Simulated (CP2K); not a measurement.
# Inner-shell spectrum of nitrosonium, part 2 of 3

Where do the core excitations of nitrosonium lie (N K and O K edges), and which settings decide that?

CP2K 2026.2; core excitations of nitrosonium by linear-response TDDFT with core-valence separation.

So far. Step 4 (GW2X correction, N K edge): Against PBEh(45%) in aug-cc-pVTZ, the leading line moves by +7.08 eV, to 403.76 eV. Step 6 (GW2X correction, O K edge): Against PBEh(45%) in aug-cc-pVTZ, the leading line moves by +4.73 eV, to 534.54 eV.

### 7. Another functional, N K edge

Level of this step: core excitations by linear-response TDDFT with core-valence separation, all-electron GAPW, PBE (CP2K).

Changed: functional from PBEh(45%) to PBE.

run.inp reads:

```
&GLOBAL
  PROJECT mol
  RUN_TYPE ENERGY
  PRINT_LEVEL LOW
  PREFERRED_DIAG_LIBRARY SCALAPACK
&END GLOBAL
&FORCE_EVAL
  &DFT
    BASIS_SET_FILE_NAME EMSL_BASIS_SETS
    POTENTIAL_FILE_NAME POTENTIAL
    AUTO_BASIS RI_XAS MEDIUM
    CHARGE 1
    &MGRID
      CUTOFF 300
      REL_CUTOFF 50
      NGRIDS 5
    &END MGRID
    &QS
      METHOD GAPW
    &END QS
    &POISSON
      PERIODIC NONE
      PSOLVER WAVELET
    &END POISSON
    &SCF
      SCF_GUESS ATOMIC
      EPS_SCF 1.0E-07
      MAX_SCF 60
    &END SCF
    &XC
      &XC_FUNCTIONAL
        &PBE
        &END PBE
      &END XC_FUNCTIONAL
    &END XC
    &XAS_TDP
      &DONOR_STATES
        DEFINE_EXCITED BY_INDEX
        ATOM_LIST 1
        STATE_TYPES 1s
        N_SEARCH 2
        LOCALIZE
      &END DONOR_STATES
      TAMM_DANCOFF T
      N_EXCITED 30
      GRID N 150 200
      &KERNEL
        RI_REGION 3
        &XC_FUNCTIONAL
          &PBE
          &END PBE
        &END XC_FUNCTIONAL
      &END KERNEL
    &END XAS_TDP
    &LOCALIZE
    &END LOCALIZE
  &END DFT
  &SUBSYS
    &CELL
      ABC 10 10 10
      PERIODIC NONE
    &END CELL
    &TOPOLOGY
      &CENTER_COORDINATES
      &END CENTER_COORDINATES
    &END TOPOLOGY
    &COORD
      N     0.000000    0.000000   -0.538584
      O    -0.000000   -0.000000    0.538584
    &END COORD
    &KIND N
      BASIS_SET aug-cc-pVTZ
      POTENTIAL ALL
    &END KIND
    &KIND O
      BASIS_SET aug-cc-pVTZ
      POTENTIAL ALL
    &END KIND
  &END SUBSYS
&END FORCE_EVAL
```

Launch:

```console
OMP_NUM_THREADS=2 cp2k.psmp -i run.inp -o run.out
```

Numbers of over 12 decimals in the logs are rounded to 6 here.

Log:

```text
 [... SCF ...]
 Total energy:                                              -129.462786
 [...]
  # Start of calculations for donor state of type 1s for atom   1 of kind N
    The following localized MO(s) have been associated with the donor state(s)
    based on the overlap with the components of a minimal STO basis:
                                             Spin   MO index     overlap(sum)
                                                1          2          1.00843
    The next best overlap for spin 1 is 0.00000 for MO with index    1
    Mulliken population analysis retricted to the associated MO(s) yields:
                                                  Spin  MO index     charge
                                                     1         2      1.010
    Calculations done:
    First singlet XAS excitation energy (eV):                383.694535
  !===========================================================================!
  !     End of TDDFPT driven X-rays absorption spectroscopy calculations      !
  !===========================================================================!
 ENERGY| Total FORCE_EVAL ( QS ) energy [hartree]           -129.462786
```

Elapsed: 20 s, on 2 threads of Arm Neoverse V2, shared host; peak memory 0.82 GiB.

Against PBEh(45%) in aug-cc-pVTZ, the leading line moves by -12.99 eV, to 383.69 eV; the strength of N1's goes from 0.1728 to 0.1259. The next line of N1 over the strength cut lies 8.73 eV higher, against 13.38.

### 8. Another functional, O K edge

Changed: functional from PBEh(45%) to PBEh(60%).

run.inp reads:

```
&GLOBAL
  PROJECT mol
  RUN_TYPE ENERGY
  PRINT_LEVEL LOW
  PREFERRED_DIAG_LIBRARY SCALAPACK
&END GLOBAL
&FORCE_EVAL
  &DFT
    BASIS_SET_FILE_NAME EMSL_BASIS_SETS
    POTENTIAL_FILE_NAME POTENTIAL
    AUTO_BASIS RI_XAS MEDIUM
    CHARGE 1
    &MGRID
      CUTOFF 300
      REL_CUTOFF 50
      NGRIDS 5
    &END MGRID
    &QS
      METHOD GAPW
    &END QS
    &POISSON
      PERIODIC NONE
      PSOLVER WAVELET
    &END POISSON
    &SCF
      SCF_GUESS ATOMIC
      EPS_SCF 1.0E-07
      MAX_SCF 60
    &END SCF
    &XC
      &XC_FUNCTIONAL
        &HYB_GGA_XC_PBEH
          _BETA 0.60
        &END HYB_GGA_XC_PBEH
      &END XC_FUNCTIONAL
      &HF
        FRACTION 0.6
        &MEMORY
          MAX_MEMORY 3600
        &END MEMORY
      &END HF
    &END XC
    &XAS_TDP
      &DONOR_STATES
        DEFINE_EXCITED BY_INDEX
        ATOM_LIST 2
        STATE_TYPES 1s
        N_SEARCH 2
        LOCALIZE
      &END DONOR_STATES
      TAMM_DANCOFF T
      N_EXCITED 30
      GRID O 150 200
      &KERNEL
        RI_REGION 3
        &XC_FUNCTIONAL
          &HYB_GGA_XC_PBEH
            _BETA 0.60
          &END HYB_GGA_XC_PBEH
        &END XC_FUNCTIONAL
        &EXACT_EXCHANGE
          FRACTION 0.6
        &END EXACT_EXCHANGE
      &END KERNEL
    &END XAS_TDP
    &LOCALIZE
    &END LOCALIZE
  &END DFT
  &SUBSYS
    &CELL
      ABC 10 10 10
      PERIODIC NONE
    &END CELL
    &TOPOLOGY
      &CENTER_COORDINATES
      &END CENTER_COORDINATES
    &END TOPOLOGY
    &COORD
      N     0.000000    0.000000   -0.538584
      O    -0.000000   -0.000000    0.538584
    &END COORD
    &KIND N
      BASIS_SET aug-cc-pVTZ
      POTENTIAL ALL
    &END KIND
    &KIND O
      BASIS_SET aug-cc-pVTZ
      POTENTIAL ALL
    &END KIND
  &END SUBSYS
&END FORCE_EVAL
```

Log:

```text
 [... SCF ...]
 Total energy:                                              -129.435721
 [...]
  # Start of calculations for donor state of type 1s for atom   2 of kind O
    The following localized MO(s) have been associated with the donor state(s)
    based on the overlap with the components of a minimal STO basis:
                                             Spin   MO index     overlap(sum)
                                                1          1          1.00044
    The next best overlap for spin 1 is 0.00000 for MO with index    1
    Mulliken population analysis retricted to the associated MO(s) yields:
                                                  Spin  MO index     charge
                                                     1         1      1.001
    Calculations done:
    First singlet XAS excitation energy (eV):                535.212643
  !===========================================================================!
  !     End of TDDFPT driven X-rays absorption spectroscopy calculations      !
  !===========================================================================!
 ENERGY| Total FORCE_EVAL ( QS ) energy [hartree]           -129.435721
```

It took 22 s on 2 threads; peak memory 1.1 GiB.

Against PBEh(45%) in aug-cc-pVTZ, the leading line moves by +5.40 eV, to 535.21 eV; the strength of O2's goes from 0.1145 to 0.1252. The next line of O2 over the strength cut lies 15.68 eV higher, against 14.31.

### 9. Another functional, N K edge

Changed: functional from PBEh(45%) to PBE0.

run.inp reads:

```
&GLOBAL
  PROJECT mol
  RUN_TYPE ENERGY
  PRINT_LEVEL LOW
  PREFERRED_DIAG_LIBRARY SCALAPACK
&END GLOBAL
&FORCE_EVAL
  &DFT
    BASIS_SET_FILE_NAME EMSL_BASIS_SETS
    POTENTIAL_FILE_NAME POTENTIAL
    AUTO_BASIS RI_XAS MEDIUM
    CHARGE 1
    &MGRID
      CUTOFF 300
      REL_CUTOFF 50
      NGRIDS 5
    &END MGRID
    &QS
      METHOD GAPW
    &END QS
    &POISSON
      PERIODIC NONE
      PSOLVER WAVELET
    &END POISSON
    &SCF
      SCF_GUESS ATOMIC
      EPS_SCF 1.0E-07
      MAX_SCF 60
    &END SCF
    &XC
      &XC_FUNCTIONAL
        &HYB_GGA_XC_PBEH
        &END HYB_GGA_XC_PBEH
      &END XC_FUNCTIONAL
      &HF
        FRACTION 0.25
        &MEMORY
          MAX_MEMORY 3600
        &END MEMORY
      &END HF
    &END XC
    &XAS_TDP
      &DONOR_STATES
        DEFINE_EXCITED BY_INDEX
        ATOM_LIST 1
        STATE_TYPES 1s
        N_SEARCH 2
        LOCALIZE
      &END DONOR_STATES
      TAMM_DANCOFF T
      N_EXCITED 30
      GRID N 150 200
      &KERNEL
        RI_REGION 3
        &XC_FUNCTIONAL
          &HYB_GGA_XC_PBEH
          &END HYB_GGA_XC_PBEH
        &END XC_FUNCTIONAL
        &EXACT_EXCHANGE
          FRACTION 0.25
        &END EXACT_EXCHANGE
      &END KERNEL
    &END XAS_TDP
    &LOCALIZE
    &END LOCALIZE
  &END DFT
  &SUBSYS
    &CELL
      ABC 10 10 10
      PERIODIC NONE
    &END CELL
    &TOPOLOGY
      &CENTER_COORDINATES
      &END CENTER_COORDINATES
    &END TOPOLOGY
    &COORD
      N     0.000000    0.000000   -0.538584
      O    -0.000000   -0.000000    0.538584
    &END COORD
    &KIND N
      BASIS_SET aug-cc-pVTZ
      POTENTIAL ALL
    &END KIND
    &KIND O
      BASIS_SET aug-cc-pVTZ
      POTENTIAL ALL
    &END KIND
  &END SUBSYS
&END FORCE_EVAL
```

Log:

```text
[banner, memory and clock lines left out]
 [... set-up lines ...]
 [... banner ...]
 TOTAL NUMBERS AND MAXIMUM NUMBERS
  Total number of            - Atomic kinds:                                   2
                             - Atoms:                                          2
                             - Shell sets:                                    26
                             - Shells:                                        28
                             - Primitive Cartesian functions:                 44
                             - Cartesian basis functions:                    110
                             - Spherical basis functions:                     92
  Maximum angular momentum of the orbital basis functions:                     3
 SCF PARAMETERS         Density guess:                                    ATOMIC
                        max_scf:                                              60
                        max_scf_history:                                       0
                        max_diis:                                              4
                        eps_scf:                                        1.00E-07
                        eps_scf_history:                                0.00E+00
                        eps_diis:                                       1.00E-01
                        eps_eigval:                                     1.00E-05
                        level_shift [a.u.]:                             0.000000
                        Mixing method:                           DIRECT_P_MIXING
                        No outer SCF
 Extrapolation method: initial_guess
 Number of electrons:                                                         14
 Number of occupied orbitals:                                                  7
 Number of molecular orbitals:                                                 7
 Number of orbital functions:                                                 92
 Number of independent orbital functions:                                     92
 SCF WAVEFUNCTION OPTIMIZATION
  Step     Update method      Time    Convergence         Total energy    Change
     1 P_Mix/Diag. 0.40E+00    3.7     0.25991609      -124.7257176125 -1.25E+02
     2 P_Mix/Diag. 0.40E+00    0.8     0.13920854      -126.6106272703 -1.88E+00
     3 P_Mix/Diag. 0.40E+00    0.7     0.08367446      -127.7380803039 -1.13E+00
     4 P_Mix/Diag. 0.40E+00    0.7     0.05060604      -128.4189686443 -6.81E-01
     5 DIIS/Diag.  0.57E-01    0.7     0.02871055      -128.8297678484 -4.11E-01
     6 DIIS/Diag.  0.87E-01    0.7     0.00671256      -129.4457265313 -6.16E-01
[...]
9 DIIS/Diag.  0.53E-01    0.7     0.00594468      -129.4467644709 -1.46E-03
    10 DIIS/Diag.  0.90E-01    0.8     0.01021487      -129.4477211745 -9.57E-04
[...]
55 DIIS/Diag.  0.51E-01    0.7     0.02075389      -129.4434899673 -3.56E-03
[...]
58 P_Mix/Diag. 0.40E+00    0.7     0.01871978      -129.4374194062 -5.25E-03
    59 DIIS/Diag.  0.61E-01    0.7     0.02003027      -129.4418698982 -4.45E-03
    60 P_Mix/Diag. 0.40E+00    0.7     0.07809665      -129.4353837437  6.49E-03
  Leaving inner SCF loop after reaching    60 steps.
  Electronic density on regular grids:        -10.0051807092        3.9948192908
  Core density on regular grids:               15.0000000000        0.0000000000
  Hard and soft densities (Lebedev):          -50.7147849990      -46.7199693316
  Total Rho_soft + Rho1_hard - Rho1_soft      -13.9999963766
  Total charge density (r-space):               1.0000036234
  Total Rho_soft + Rho0_soft (g-space):         1.0000034558
  Overlap energy of the core charge distribution:               2.464e-06
  Self energy of the core charge distribution:               -120.709697
  Core Hamiltonian energy:                                    -14.900581
  Hartree energy:                                              24.337256
  Exchange-correlation energy:                                 -4.184206
  Hartree-Fock Exchange energy:                                -3.575340
  GAPW| Exc from hard and soft atomic rho1:                    -7.044007
  GAPW| local Eh = 1 center integrals:                         -3.358811
  Total energy:                                              -129.435384
 *******************************************************************************
 *   ___                                                                       *
 *  /   \                                                                      *
 * [ABORT]                                                                     *
 *  \___/     SCF run NOT converged. To continue the calculation regardless,   *
 *    |             please set the keyword IGNORE_CONVERGENCE_FAILURE.         *
 *  O/|                                                                        *
 * /| |                                                                        *
 * / \                                                            qs_scf.F:702 *
 *******************************************************************************
```

Run time: 46 s. Hardware: 2 threads; peak memory 0.89 GiB.

The run stopped without converging, so none of its numbers is a property of the system.

### 10. Another functional, O K edge

Changed: functional from PBEh(45%) to PBE. The orbitals of the earlier run with this functional and basis are copied in, so most of the SCF is skipped.

run.inp reads:

```
&GLOBAL
  PROJECT mol
  RUN_TYPE ENERGY
  PRINT_LEVEL LOW
  PREFERRED_DIAG_LIBRARY SCALAPACK
&END GLOBAL
&FORCE_EVAL
  &DFT
    BASIS_SET_FILE_NAME EMSL_BASIS_SETS
    POTENTIAL_FILE_NAME POTENTIAL
    AUTO_BASIS RI_XAS MEDIUM
    CHARGE 1
    &MGRID
      CUTOFF 300
      REL_CUTOFF 50
      NGRIDS 5
    &END MGRID
    &QS
      METHOD GAPW
    &END QS
    &POISSON
      PERIODIC NONE
      PSOLVER WAVELET
    &END POISSON
    &SCF
      SCF_GUESS RESTART
      EPS_SCF 1.0E-07
      MAX_SCF 60
    &END SCF
    &XC
      &XC_FUNCTIONAL
        &PBE
        &END PBE
      &END XC_FUNCTIONAL
    &END XC
    &XAS_TDP
      &DONOR_STATES
        DEFINE_EXCITED BY_INDEX
        ATOM_LIST 2
        STATE_TYPES 1s
        N_SEARCH 2
        LOCALIZE
      &END DONOR_STATES
      TAMM_DANCOFF T
      N_EXCITED 30
      GRID O 150 200
      &KERNEL
        RI_REGION 3
        &XC_FUNCTIONAL
          &PBE
          &END PBE
        &END XC_FUNCTIONAL
      &END KERNEL
    &END XAS_TDP
    &LOCALIZE
    &END LOCALIZE
  &END DFT
  &SUBSYS
    &CELL
      ABC 10 10 10
      PERIODIC NONE
    &END CELL
    &TOPOLOGY
      &CENTER_COORDINATES
      &END CENTER_COORDINATES
    &END TOPOLOGY
    &COORD
      N     0.000000    0.000000   -0.538584
      O    -0.000000   -0.000000    0.538584
    &END COORD
    &KIND N
      BASIS_SET aug-cc-pVTZ
      POTENTIAL ALL
    &END KIND
    &KIND O
      BASIS_SET aug-cc-pVTZ
      POTENTIAL ALL
    &END KIND
  &END SUBSYS
&END FORCE_EVAL
```

Log:

```text
 [... SCF ...]
 Total energy:                                              -129.462786
 [...]
  # Start of calculations for donor state of type 1s for atom   2 of kind O
    The following localized MO(s) have been associated with the donor state(s)
    based on the overlap with the components of a minimal STO basis:
                                             Spin   MO index     overlap(sum)
                                                1          1          1.00183
    The next best overlap for spin 1 is 0.00000 for MO with index    1
    Mulliken population analysis retricted to the associated MO(s) yields:
                                                  Spin  MO index     charge
                                                     1         1      1.003
    Calculations done:
    First singlet XAS excitation energy (eV):                513.222295
  !===========================================================================!
  !     End of TDDFPT driven X-rays absorption spectroscopy calculations      !
  !===========================================================================!
 ENERGY| Total FORCE_EVAL ( QS ) energy [hartree]           -129.462786
```

The job ended after 6.2 s (2 threads; peak memory 0.81 GiB; 10 s of CPU time).

Against PBEh(45%) in aug-cc-pVTZ, the leading line moves by -16.59 eV, to 513.22 eV; the strength of O2's goes from 0.1145 to 0.0847. The next line of O2 over the strength cut lies 10.43 eV higher, against 14.31.

[end of part 2 of 3]

[Banner, clock and machine lines of the logs are left out without a mark of their own.]

[Logs are printed without paths, hosts, clocks, repeated set-up lines and the standing remarks that a program may print on its own settings, such as how far it seeks lower states.]

[Hosts, paths, dates, database ids (printed as entryN), source tags and the programs' standing remarks are cut or masked in the printed files.]
